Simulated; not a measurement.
System: Pt(110).

The cell holds 7 atoms: 7 Pt. Cell: a = 3.920 Å, b = 2.772 Å, c = 26.316 Å, α = 90.0°, β = 90.0°, γ = 90.0°. Vacuum lies along c.

```
Pt
1.0
     3.92000    0.00000    0.00000
     0.00000    2.77186    0.00000
     0.00000    0.00000   26.31558
Pt
7
Cartesian
  0.0000 0.0000 9.0000
  1.9600 1.3859 10.3859
  0.0000 0.0000 11.7719
  1.9600 1.3859 13.1578
  0.0000 0.0000 14.5437
  1.9600 1.3859 15.9296
  0.0000 0.0000 17.3156
```

Method: plane-wave DFT, PBE, built-in PAW. Settings: metal Pt, face 110, setting PBE, built-in PAW (420 eV).

Running mean over 1.386 Å of the planar mean; the ramp of the sawtooth is left out.

Give the electron's electrostatic potential energy less the Fermi level against z at this level of theory.

In the vacuum the potential turns flat, and its height over the Fermi level, 5.24 eV, is the work function of the face beside that plateau.

The electron's electrostatic potential energy less the Fermi level by z:

z (Å), electron's electrostatic potential energy less the Fermi level (eV) and a bar from the least value:
```
      3.5        5.2 ##############################
      4.0        5.2 ##############################
      4.5        5.2 ##############################
      5.0        5.2 ##############################
      5.5        5.2 ##############################
      6.0        5.2 ##############################
      6.5        5.2 ##############################
      7.0        4.9 #############################
      7.5        4.0 ############################
      8.0        0.3 #####################
      8.5       -5.8 ###########
      9.0      -10.2 ####
      9.5      -11.6 #
     10.0      -11.9 #
     10.5      -12.1 
     11.0      -12.3 
     11.5      -12.3 
     12.0      -12.3 
     12.5      -12.3 
     13.0      -12.3 
     13.5      -12.3 
     14.0      -12.3 
     14.5      -12.3 
     15.0      -12.3 
     15.5      -12.2 
     16.0      -12.1 
     16.5      -11.8 #
     17.0      -11.3 ##
     17.5       -9.0 ######
     18.0       -3.5 ###############
     18.5        2.0 #########################
     19.0        4.5 #############################
     19.5        5.1 ##############################
     20.0        5.2 ##############################
     20.5        5.2 ##############################
     21.0        5.2 ##############################
     21.5        5.2 ##############################
     22.0        5.2 ##############################
     22.5        5.2 ##############################
     23.0        5.2 ##############################
```

Measured cost of this study's runs, whether or not they are used above (Pt, 7 atoms, k-mesh 11×15×1), all on 4 threads of Arm Neoverse N1, shared host:

| run | level | cutoff | wall time |
| --- | --- | --- | --- |
| SCF | PBE | 420 eV | 87 s |
| SCF | LDA | 420 eV | 80 s |
| SCF | PBEsol | 420 eV | 81 s |
| SCF | RPBE | 420 eV | 87 s |
| SCF | r2SCAN | 500 eV | 3.8 min |
| SCF | PBE | 750 eV | 2.6 min |
| SCF | PBE | 1142.9 eV | 5.9 min |
| SCF | LDA | 1142.9 eV | 6.6 min |
| relaxation of atoms | PBE | 420 eV | 3.7 min |
| SCF | PBE, spin-orbit | 420 eV | 10 min |

[Logs are printed without paths, hosts, clocks, repeated set-up lines and the standing remarks that a program may print on its own settings, such as how far it seeks lower states.]

[Hosts, paths, dates, database ids (printed as entryN), source tags and the programs' standing remarks are cut or masked in the printed files.]

[Maps of the electrostatic potential energy from the program leave out the sawtooth potential of an applied field or a dipole correction, so their vacuum need not be flat; planar profiles and work functions include it.]
